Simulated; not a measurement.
# Simulated STM of Fe(100)-(2x1)-In, bridge site

Aim: Tersoff-Hamann images and vacuum spectra of Fe(100)-(2x1)-In, bridge site.

Main program and level: unnamed code; plane-wave DFT, PBE, built-in PAW, in the first sound run; inputs show where later runs differ.

### 1. The structure

The cell holds 11 atoms: 10 Fe and 1 In. Its edges and angles: a = 5.740 Å, b = 2.870 Å, c = 25.138 Å, α = 90.0°, β = 90.0°, γ = 90.0°. Vacuum lies along c.

Coordinates:

```cif
data_structure
_symmetry_space_group_name_H-M 'P 1'
_symmetry_Int_Tables_number 1
_cell_length_a 5.7400
_cell_length_b 2.8700
_cell_length_c 25.1376
_cell_angle_alpha 90.000
_cell_angle_beta 90.000
_cell_angle_gamma 90.000
_cell_volume 414.11
loop_
_atom_site_label
_atom_site_type_symbol
_atom_site_fract_x
_atom_site_fract_y
_atom_site_fract_z
_atom_site_occupancy
Fe1 Fe 0.00000 0.00000 0.33814 1
Fe2 Fe 0.50000 0.00000 0.33814 1
Fe3 Fe 0.25000 0.50000 0.39522 1
Fe4 Fe 0.75000 0.50000 0.39522 1
Fe5 Fe 0.00000 0.00000 0.45231 1
Fe6 Fe 0.50000 0.00000 0.45231 1
Fe7 Fe 0.25000 0.50000 0.50940 1
Fe8 Fe 0.75000 0.50000 0.50940 1
Fe9 Fe 0.00000 0.00000 0.56648 1
Fe10 Fe 0.50000 0.00000 0.56648 1
In11 In 0.25000 0.00000 0.66186 1
```

### 2. Relaxing the slab

The structure is relaxed first, because levels and dipoles at a surface follow the positions of the outer atoms.

File input.yaml:

```yaml
crystal:
  lattice:
    - [5.74, 0.0, 0.0]
    - [0.0, 2.87, 0.0]
    - [0.0, 0.0, 25.1376402983]
  atoms:
    - { symbol: Fe, position: [0.0, 0.0, 0.3381383415], spin: 2.5 }
    - { symbol: Fe, position: [0.5, 0.0, 0.3381383415], spin: 2.5 }
    - { symbol: Fe, position: [0.25, 0.5, 0.3952240498], spin: 2.5 }
    - { symbol: Fe, position: [0.75, 0.5, 0.3952240498], spin: 2.5 }
    - { symbol: Fe, position: [0.0, 0.0, 0.452309758], spin: 2.5 }
    - { symbol: Fe, position: [0.5, 0.0, 0.452309758], spin: 2.5 }
    - { symbol: Fe, position: [0.25, 0.5, 0.5093954662], spin: 2.5 }
    - { symbol: Fe, position: [0.75, 0.5, 0.5093954662], spin: 2.5 }
    - { symbol: Fe, position: [0.0, 0.0, 0.5664811745], spin: 2.5 }
    - { symbol: Fe, position: [0.5, 0.0, 0.5664811745], spin: 2.5 }
    - { symbol: In, position: [0.25, 0.0, 0.6618616585] }
magnetization:
  spin_polarized: true
kpoints:
  mp_grid: { grid: [5, 10, 1] }
hamiltonian:
  xc: pbe
scf:
  occupations: { method: fermi_dirac, width: 0.1 }
  convergence: { dr2_threshold: 1.0e-08 }
efield:
  axis: 3
  dipole_correction: true
  ramp_position: 0.97
  ramp_width: 0.06
relax:
  f_tol: 0.015
  max_steps: 90
  constraints: [{ sites: [0, 1, 2, 3] }]
output:
  write_potential: true
  write_density: true
  volumetric_format: npy
```

On the command line:

```
$ dft run input.yaml --threads 4 --pin off --max-ram 12288MiB --backend cpu --events-out ev --progress --plain --runs-dir out
```

Numbers of over 12 decimals in the logs are rounded to 6 here.

Log:

```text
Engine: dft, aarch64-unknown-linux-gnu
Pseudopotentials: kind: paw
Pseudopotential: Fe, paw, valence charge 16, recommended cutoff 420 eV (normal), Fe.paw
Pseudopotential: In, paw, valence charge 13, recommended cutoff 420 eV (normal), In.paw
Functional definition: PBE
  parameter kappa = 0.804
  parameter beta = 0.066725
  exchange = pbe_x(kappa = kappa, mu = beta*pi^2/3)
  correlation = pbe_c(beta = beta)
Crystal: 11 atoms, lattice volume = 414.112 Å³
Basis set: ecut = 420 eV, 8119 PW (Γ), exchange–correlation on 80×40×360 points (8 copies of the dense FFT grid, shifted against one another)
Bands: 119, of which v1, the nominal top of the filled ones, is band 87 counted from 1 (86 counted from 0)
Symmetry: 4 space group operations
k-points: 18 of 50
Non-local potential: Fe, projectors of the file, l = 0: 3, l = 1: 2, l = 2: 3, l = 3: 1
Non-local potential: In, projectors of the file, l = 0: 2, l = 1: 2, l = 2: 2, l = 3: 2
PAW form: soft (Blöchl's): semilocal exchange-correlation on the pseudo side does not see the compensation charge
PAW one-centre angular grid: Fe, 590 points (default); XC on 64 Gauss nodes
PAW one-centre angular grid: In, 590 points (default); XC on 64 Gauss nodes
Initial density: superposition of atomic densities (neutral atoms: chi_scale 0, normalization atom)
Starting moments: Σ|m| = 25 μB on 10 of 11 sites
Initial wavefunctions: pseudopotential atomic-orbital guess
Functional: x = pbe(κ = 0.804, μ = 0.219515), c = pbe(β = 0.066725)
SCF iter   1: F=—  HF=-50396.096094 eV  |F-HF|=—  |Δ(HF+E_count)|=         —  Δρ=3.87e-2 (↑1.66e-2 ↓3.87e-2)  dr2=5.20e1  dr2_m=1.92e0  M=25.013 μB ∫|m|=25.328 μB  β_m=1.00  ethr=3.10e-3  p=0.000 e·Å  D=1.59e-8 V/Å  ΔV_dip=-0.00 eV  dr2_dipole=5.10e0  V_vac-E_F(+/−)=7.14/7.14 eV  ⟨swp⟩=9.2  Hψ=21004  notcnv=0  defer=174
Mixer restart at iter 1: flushing history
efield: sawtooth ramp at fractional position 0.9700 (set: `efield.ramp_position`, or a place that a band, a saddle search or an elastic batch's reference lends), width 0.0600; the density the first Hamiltonian is built on has a dipole p = 0.000 e·Å; the dipole correction subtracts the counter field D = 1.59e-8 V/Å, which shifts the + side's vacuum level by -0.00 eV against the − side's; the planar-averaged density in the ramp window peaks in size at 6.7e-6 e/Å³
preconditioner: auto → LDOS  [metal: Δε(μ)=0.019 eV  Ē_g=7.244 eV  σ=0.100 eV  W_gap=0.05  n_scr=80 (ndim 8)  ℏωp=17.6 eV  f_vac=0.572  D(μ)=13.81/eV (n_scr^D=92)]
spin=Collinear: LDOS preconditioning applied to the charge; magnetization (m = ρ↑ − ρ↓) channel mixes plain (no charge-response kernel on spin).
SCF iter   2: F=—  HF=-50392.348725 eV  |F-HF|=—  |Δ(HF+E_count)|=    3.75e0  Δρ=1.41e-2 (↑1.41e-2 ↓9.51e-3)  dr2=1.06e1  dr2_m=2.15e-1  M=25.337 μB ∫|m|=26.152 μB  β_m=0.36  ethr=3.10e-3  p=0.016 e·Å  D=7.16e-3 V/Å  ΔV_dip=-0.18 eV  dr2_dipole=1.11e0  V_vac-E_F(+/−)=5.46/5.64 eV  ⟨swp⟩=2.7  Hψ=7314  notcnv=0  defer=326
density mixer auto → msr1: a metal under ldos (density of states about μ 2.50 of a free-electron gas's, 80 screened modes)
SCF iter   3: F=—  HF=-50395.417308 eV  |F-HF|=—  |Δ(HF+E_count)|=    3.07e0  Δρ=6.72e-3 (↑6.72e-3 ↓4.21e-3)  dr2=3.46e-1  dr2_m=6.31e-2  M=25.250 μB ∫|m|=26.415 μB  β_m=0.41  ethr=3.10e-3  p=0.019 e·Å  D=8.14e-3 V/Å  ΔV_dip=-0.20 eV  dr2_dipole=8.46e-5  V_vac-E_F(+/−)=4.33/4.53 eV  ⟨swp⟩=2.3  Hψ=5965  notcnv=0  defer=323
SCF iter   4: F=—  HF=-50396.945362 eV  |F-HF|=—  |Δ(HF+E_count)|=    1.53e0  Δρ=4.00e-3 (↑4.00e-3 ↓3.38e-3)  dr2=1.59e-1  dr2_m=3.35e-2  M=25.394 μB ∫|m|=26.678 μB  β_m=0.64  ethr=2.00e-4  p=0.012 e·Å  D=5.45e-3 V/Å  ΔV_dip=-0.14 eV  dr2_dipole=7.05e-2  V_vac-E_F(+/−)=4.03/4.17 eV  ⟨swp⟩=2.2  Hψ=6850  notcnv=0  defer=310
SCF iter   5: F=—  HF=-50397.676007 eV  |F-HF|=—  |Δ(HF+E_count)|=         —  Δρ=4.41e-3 (↑4.40e-3 ↓4.41e-3)  dr2=4.82e-2  dr2_m=6.82e-2  M=25.953 μB ∫|m|=27.298 μB  β_m=0.64  ethr=9.20e-5  p=-0.006 e·Å  D=-2.79e-3 V/Å  ΔV_dip=0.07 eV  dr2_dipole=1.34e-2  V_vac-E_F(+/−)=4.06/3.99 eV  ⟨swp⟩=2.1  Hψ=8469  notcnv=0  defer=309
SCF iter   6: F=—  HF=-50397.703724 eV  |F-HF|=—  |Δ(HF+E_count)|=   2.77e-2  Δρ=2.45e-3 (↑2.45e-3 ↓1.49e-3)  dr2=7.56e-3  dr2_m=1.40e-2  M=25.961 μB ∫|m|=27.347 μB  β_m=0.82  ethr=2.79e-5  p=-0.013 e·Å  D=-5.80e-3 V/Å  ΔV_dip=0.15 eV  dr2_dipole=2.08e-3  V_vac-E_F(+/−)=4.06/3.92 eV  ⟨swp⟩=2.0  Hψ=5789  notcnv=0  defer=309
SCF iter   7: F=—  HF=-50397.709565 eV  |F-HF|=—  |Δ(HF+E_count)|=   5.84e-3  Δρ=9.20e-4 (↑6.71e-4 ↓9.20e-4)  dr2=4.52e-3  dr2_m=1.39e-3  M=25.985 μB ∫|m|=27.401 μB  β_m=0.78  ethr=4.37e-6  p=-0.019 e·Å  D=-8.26e-3 V/Å  ΔV_dip=0.21 eV  dr2_dipole=4.58e-4  V_vac-E_F(+/−)=4.07/3.87 eV  ⟨swp⟩=2.6  Hψ=7844  notcnv=0  defer=311
SCF iter   8: F=—  HF=-50397.709524 eV  |F-HF|=—  |Δ(HF+E_count)|=   4.06e-5  Δρ=2.30e-4 (↑2.30e-4 ↓9.95e-5)  dr2=2.68e-4  dr2_m=6.67e-5  M=25.977 μB ∫|m|=27.401 μB  β_m=0.71  ethr=2.62e-6  p=-0.020 e·Å  D=-8.86e-3 V/Å  ΔV_dip=0.22 eV  dr2_dipole=5.03e-9  V_vac-E_F(+/−)=4.08/3.86 eV  ⟨swp⟩=2.0  Hψ=6280  notcnv=0  defer=311
SCF iter   9: F=—  HF=-50397.709488 eV  |F-HF|=—  |Δ(HF+E_count)|=   3.55e-5  Δρ=8.40e-5 (↑8.40e-5 ↓6.01e-5)  dr2=4.80e-5  dr2_m=1.28e-5  M=25.977 μB ∫|m|=27.405 μB  β_m=0.74  ethr=1.55e-7  p=-0.021 e·Å  D=-9.10e-3 V/Å  ΔV_dip=0.23 eV  dr2_dipole=4.80e-6  V_vac-E_F(+/−)=4.08/3.85 eV  ⟨swp⟩=3.0  Hψ=8039  notcnv=0  defer=311
SCF iter  10: F=—  HF=-50397.709487 eV  |F-HF|=—  |Δ(HF+E_count)|=   1.57e-6  Δρ=4.67e-5 (↑4.67e-5 ↓3.17e-5)  dr2=1.45e-5  dr2_m=1.96e-6  M=25.978 μB ∫|m|=27.407 μB  β_m=0.68  ethr=2.78e-8  p=-0.021 e·Å  D=-9.23e-3 V/Å  ΔV_dip=0.23 eV  dr2_dipole=1.49e-8  V_vac-E_F(+/−)=4.07/3.84 eV  ⟨swp⟩=2.5  Hψ=7540  notcnv=0  defer=311
SCF iter  11: F=—  HF=-50397.709486 eV  |F-HF|=—  |Δ(HF+E_count)|=   1.02e-6  Δρ=1.89e-5 (↑1.89e-5 ↓1.47e-5)  dr2=2.72e-6  dr2_m=3.45e-7  M=25.978 μB ∫|m|=27.408 μB  β_m=0.60  ethr=8.37e-9  p=-0.021 e·Å  D=-9.30e-3 V/Å  ΔV_dip=0.23 eV  dr2_dipole=1.09e-7  V_vac-E_F(+/−)=4.07/3.84 eV  ⟨swp⟩=2.2  Hψ=7203  notcnv=0  defer=311
SCF iter  12: F=—  HF=-50397.709485 eV  |F-HF|=—  |Δ(HF+E_count)|=   4.77e-7  Δρ=4.66e-6 (↑3.48e-6 ↓4.66e-6)  dr2=1.95e-7  dr2_m=3.84e-8  M=25.978 μB ∫|m|=27.408 μB  β_m=0.75  ethr=1.57e-9  p=-0.021 e·Å  D=-9.33e-3 V/Å  ΔV_dip=0.23 eV  dr2_dipole=6.86e-8  V_vac-E_F(+/−)=4.07/3.84 eV  ⟨swp⟩=2.2  Hψ=6206  notcnv=0  defer=311
[...]
preconditioner: auto → LDOS  [metal: Δε(μ)=0.004 eV  Ē_g=7.012 eV  σ=0.100 eV  W_gap=0.01  n_scr=36 (ndim 8)  ℏωp=17.6 eV  f_vac=0.586  D(μ)=12.36/eV (n_scr^D=80)]
spin=Collinear: LDOS preconditioning applied to the charge; magnetization (m = ρ↑ − ρ↓) channel mixes plain (no charge-response kernel on spin).
SCF iter   2: F=—  HF=-50397.748912 eV  |F-HF|=—  |Δ(HF+E_count)|=   1.84e-4  Δρ=6.39e-5 (↑5.57e-5 ↓6.39e-5)  dr2=2.16e-5  dr2_m=8.83e-7  M=25.611 μB ∫|m|=26.975 μB  β_m=0.32  ethr=5.59e-8  p=-0.022 e·Å  D=-9.69e-3 V/Å  ΔV_dip=0.24 eV  dr2_dipole=5.95e-9  V_vac-E_F(+/−)=4.07/3.83 eV  ⟨swp⟩=2.1  Hψ=7540  notcnv=0  defer=307
density mixer auto → msr1: a metal under ldos (density of states about μ 2.31 of a free-electron gas's, 80 screened modes)
SCF iter   3: F=—  HF=-50397.748912 eV  |F-HF|=—  |Δ(HF+E_count)|=   1.05e-7  Δρ=4.63e-5 (↑4.63e-5 ↓3.07e-5)  dr2=6.20e-6  dr2_m=1.45e-6  M=25.611 μB ∫|m|=26.974 μB  β_m=0.63  ethr=1.25e-8  p=-0.022 e·Å  D=-9.70e-3 V/Å  ΔV_dip=0.24 eV  dr2_dipole=1.64e-9  V_vac-E_F(+/−)=4.07/3.83 eV  ⟨swp⟩=2.3  Hψ=6465  notcnv=0  defer=307
SCF iter   4: F=—  HF=-50397.748918 eV  |F-HF|=—  |Δ(HF+E_count)|=   5.94e-6  Δρ=1.38e-5 (↑1.38e-5 ↓1.25e-5)  dr2=8.06e-7  dr2_m=4.31e-7  M=25.611 μB ∫|m|=26.974 μB  β_m=0.76  ethr=3.59e-9  p=-0.022 e·Å  D=-9.70e-3 V/Å  ΔV_dip=0.24 eV  dr2_dipole=2.45e-8  V_vac-E_F(+/−)=4.07/3.83 eV  ⟨swp⟩=2.0  Hψ=7248  notcnv=0  defer=307
SCF iter   5: F=—  HF=-50397.748919 eV  |F-HF|=—  |Δ(HF+E_count)|=   7.98e-7  Δρ=1.20e-5 (↑1.20e-5 ↓6.40e-6)  dr2=7.13e-7  dr2_m=1.59e-7  M=25.610 μB ∫|m|=26.974 μB  β_m=0.68  ethr=4.66e-10  p=-0.022 e·Å  D=-9.70e-3 V/Å  ΔV_dip=0.24 eV  dr2_dipole=4.18e-8  V_vac-E_F(+/−)=4.07/3.83 eV  ⟨swp⟩=3.0  Hψ=8309  notcnv=0  defer=307
SCF iter   6: F=—  HF=-50397.748919 eV  |F-HF|=—  |Δ(HF+E_count)|=   5.55e-8  Δρ=4.11e-6 (↑4.11e-6 ↓3.06e-6)  dr2=7.81e-8  dr2_m=2.71e-8  M=25.610 μB ∫|m|=26.974 μB  β_m=0.68  ethr=4.12e-10  p=-0.022 e·Å  D=-9.70e-3 V/Å  ΔV_dip=0.24 eV  dr2_dipole=2.94e-9  V_vac-E_F(+/−)=4.07/3.83 eV  ⟨swp⟩=2.4  Hψ=7157  notcnv=0  defer=307
SCF iter   7: F=—  HF=-50397.748919 eV  |F-HF|=—  |Δ(HF+E_count)|=   1.10e-8  Δρ=1.84e-6 (↑1.84e-6 ↓1.05e-6)  dr2=1.11e-8  dr2_m=4.93e-9  M=25.610 μB ∫|m|=26.974 μB  β_m=0.65  ethr=4.51e-11  p=-0.022 e·Å  D=-9.70e-3 V/Å  ΔV_dip=0.24 eV  dr2_dipole=3.04e-10  V_vac-E_F(+/−)=4.07/3.83 eV  ⟨swp⟩=2.9  Hψ=7677  notcnv=0  defer=307
SCF iter   8: F=—  HF=-50397.748919 eV  |F-HF|=—  |Δ(HF+E_count)|=   4.15e-9  Δρ=5.92e-7 (↑5.92e-7 ↓3.90e-7)  dr2=1.41e-9  dr2_m=6.96e-10  M=25.610 μB ∫|m|=26.974 μB  β_m=0.65  ethr=6.42e-12  p=-0.022 e·Å  D=-9.70e-3 V/Å  ΔV_dip=0.24 eV  dr2_dipole=2.39e-12  V_vac-E_F(+/−)=4.07/3.83 eV  ⟨swp⟩=2.5  Hψ=7306  notcnv=0  defer=307
SCF iter   9: F=-50397.748919 eV  HF=-50397.748919 eV  |F-HF|=2.34e-9  |Δ(HF+E_count)|=   3.75e-9  Δρ=5.86e-7 (↑2.47e-7 ↓5.86e-7)  dr2=3.52e-9  dr2_m=1.98e-10  M=25.610 μB ∫|m|=26.974 μB  ethr=1.00e-12  p=-0.022 e·Å  D=-9.70e-3 V/Å  ΔV_dip=0.24 eV  dr2_dipole=1.95e-10  V_vac-E_F(+/−)=4.07/3.83 eV  ⟨swp⟩=5.9  Hψ=24395  notcnv=0
SCF 6 converged in 9 iterations: F = -50397.748919 eV  dr2 = 3.52e-9
relax step   6: F+E_penalty+E_count = -50397.74891861 eV  Δ(F+E_penalty+E_count) = -3.920e-5 eV  max|allowed force component| = 5.250e-3 eV/Å  Δτ_max = 0.0042 Å  (9 SCF iters, accepted)
NSCF: frozen V_eff on 18 k-points
the band table was solved once a step of the walk had ended and its energy, with any forces and stress, was formed, with the checks that follow a solve (22200 applications of the Hamiltonian). They found nothing against the state; the energy, forces and stress were not computed again (output.eigenvalues in the input reference)
WARN: The output density's exchange-correlation potential varies sharply where the density is thin. Do not read a vacuum level from v_tot or v_xc, or from such a field of the output density. On a cell that repeats whose density bears no net charge and no dipole along the vacuum's axis use v_es (v_loc + v_h of the components); under efield.dipole_correction with no amplitude use v_es + v_field, which holds any externa [...]
SCF converged after 9 iterations
Magnetization: 25.6103 μB (99.3052 up, 73.6948 down)
Absolute magnetization: 26.9785 μB (∫|ρ↑−ρ↓|, with the PAW one-centre terms)
Spin contamination: 0.5914 ħ² per cell (⟨S²⟩ above its minimum at these occupations)
Per-site moments (μB) at R_I (Å): [(2.967671, 1.025266), (2.967671, 1.025266), (2.362276, 1.017928), (2.386651, 1.025266), (2.449033, 1.017928), (2.449033, 1.017928), (2.354755, 1.018604), (2.249250, 0.995057), (2.703868, 0.995057), (2.703868, 0.995057), (-0.026042, 1.144956)]
Free energy (F): -50397.748919 eV
Harris-Foulkes:  -50397.748919 eV  (|F-HF|=2.34e-9)
Internal energy: -50397.343231 eV  (E = F + TS)
E sigma→0 (E₀):  -50397.546075 eV
Entropy (-TS):   -0.405687 eV (-36.881 meV/atom)
Fermi energy:    3.233341 eV
Dipole field:    D = -0.009708 V/Å  (p = -0.022218 e·Å, saw-weighted, corrected)
Work function:   Φ+ = 4.0735 eV   Φ− = 3.8294 eV
Levels:          The Fermi level and band energies are counted from a zero that moves with the ramp; work functions are not
--- Per-component energies (eV) ---
  E_band       = -4681.286401
  E_kinetic    = 3723.625618
  E_local      = -339989.449320  (includes V_loc(G=0)·N_el)
  E_nonlocal   = 2579.767689
  E_hartree    = 166960.551429
  E_xc         = -1381.142735
  E_vxc        = -1599.176678  (∫ρ·V_xc dr)
  E_paw        = -17832.353926  (= ΣΔE_a)
  E_vpaw       = -3315.754056  (= ΣTr[D̂ρ^β])
  E_aug_tail   = 0.008222  (compensation charges beyond the density's cutoff)
  E_efield     = 0.000108  (sawtooth field / dipole correction)
  E_vefield    = -1.416212  (∫n·V_field dr)
  E_ewald      = 135541.649683
  E_smearing   = -0.405687  (= −TS)
  E_closure    = 0.000000  (closes the sum)
  Σ components = -50397.748919   (vs F -50397.748919, Δ=0.00e0)
--- Forces (eV/Å), atoms counted from 1 ---
  atom   1  Fe    -0.02026655     0.00000000     0.44742781
  atom   2  Fe     0.02026655     0.00000000     0.44742781
  atom   3  Fe     0.00000000     0.00000000    -0.45321575
  atom   4  Fe     0.00000000     0.00000000    -0.44242759
  atom   5  Fe    -0.00525027     0.00000000    -0.00118198
  atom   6  Fe     0.00525027     0.00000000    -0.00118198
  atom   7  Fe     0.00000000     0.00000000     0.00144487
  atom   8  Fe     0.00000000     0.00000000     0.00015708
  atom   9  Fe     0.00009238     0.00000000     0.00153808
  atom  10  Fe    -0.00009238     0.00000000     0.00153808
  atom  11  In     0.00000000     0.00000000    -0.00152095
  max |Σ_I F_I| component: 5.48e-6 eV/Å
--- Band table (eV; the first three rows and the last of 36) ---
  k-point 0 ↑: bands = [... 83 lower, 1.7228, 1.7347, 1.8397, 1.8964, 1.9025, 1.9617, 2.0226, 2.3041, ... 28 higher]
  k-point 1 ↑: bands = [... 83 lower, 1.7863, 1.8681, 1.8839, 1.9355, 1.9834, 1.9909, 2.1760, 2.2782, ... 28 higher]
  k-point 2 ↑: bands = [... 83 lower, 1.8699, 1.8905, 1.8962, 1.9533, 2.0032, 2.0078, 2.0921, 2.2185, ... 28 higher]
  k-point 17 ↓: bands = [... 83 lower, 4.4872, 4.5573, 4.6463, 4.6572, 4.7856, 4.8219, 4.8734, 4.9991, ... 28 higher]
--- Relaxed structure (6 steps of the walk, 6 accepted, 0 SCFs on fresh bases) ---
  F+E_penalty+E_count = -50397.74891861 eV   max|allowed force component| = 5.250e-3 eV/Å
  atoms:
    - { symbol: Fe, position: [0.0, 0.0, 0.3381383415] }
    - { symbol: Fe, position: [0.5, 0.0, 0.3381383415] }
    - { symbol: Fe, position: [0.25, 0.5, 0.395224] }
    - { symbol: Fe, position: [0.750000, 0.5, 0.395224] }
    - { symbol: Fe, position: [0.00283588, 0.0, 0.451729] }
    - { symbol: Fe, position: [0.497164, 0.0, 0.451729] }
    - { symbol: Fe, position: [0.25, 0.5, 0.509886] }
    - { symbol: Fe, position: [0.750000, 0.5, 0.506965] }
    - { symbol: Fe, position: [-0.014488, 0.0, 0.562264] }
    - { symbol: Fe, position: [0.514488, 0.0, 0.562264] }
    - { symbol: In, position: [0.25, 0.0, 0.654702] }
```

It took 8.7 min on 4 threads of Arm Neoverse V1, shared host; peak memory 2 GiB.

Step by step:

```tsv
step	energy less that of the first step (eV)	largest force component (eV/Å)
1	0.0000	0.3510
2	-0.0216	0.2138
3	-0.0361	0.0418
4	-0.0380	0.0316
5	-0.0394	0.0154
6	-0.0394	0.0053
```

Forces are held to the 4 operations that the run works with; a distortion that breaks them can't arise in this run.

The atoms that moved most (Å):

```tsv
atom	dx	dy	dz	length
In11	0.000	0.000	-0.180	0.180
Fe9	-0.083	0.000	-0.106	0.135
Fe10	0.083	0.000	-0.106	0.135
Fe8	0.000	0.000	-0.061	0.061
Fe6	-0.016	0.000	-0.015	0.022
Fe5	0.016	0.000	-0.015	0.022
Fe7	0.000	0.000	0.012	0.012
```

This step gave:

| Quantity | Value |
| --- | --- |
| energy at zero smearing | -50397.5461 eV |
| total moment | 25.61 μB |
| work function, upper face | 4.073 eV |
| work function, lower face | 3.829 eV |
| dipole along the normal | -0.02222 e·Å |
| step between the vacuum levels | 0.2441 eV |

Site moment by atom:

```tsv
atom	site moment (μB)
Fe1	2.97
Fe2	2.97
Fe3	2.36
Fe4	2.39
Fe5	2.45
Fe6	2.45
Fe7	2.35
Fe8	2.25
Fe9	2.70
Fe10	2.70
In11	-0.03
```

The relaxation took 6 steps and lowered the energy by 0.039 eV; the largest force on the free atoms ends at 0.0053 eV/Å.

The work function of the upper face is 4.07 eV.

[end of part 1 of 4]

[Logs are printed without paths, hosts, clocks, repeated set-up lines and the standing remarks that a program may print on its own settings, such as how far it seeks lower states.]

[Hosts, paths, dates, database ids (printed as entryN), source tags and the programs' standing remarks are cut or masked in the printed files.]
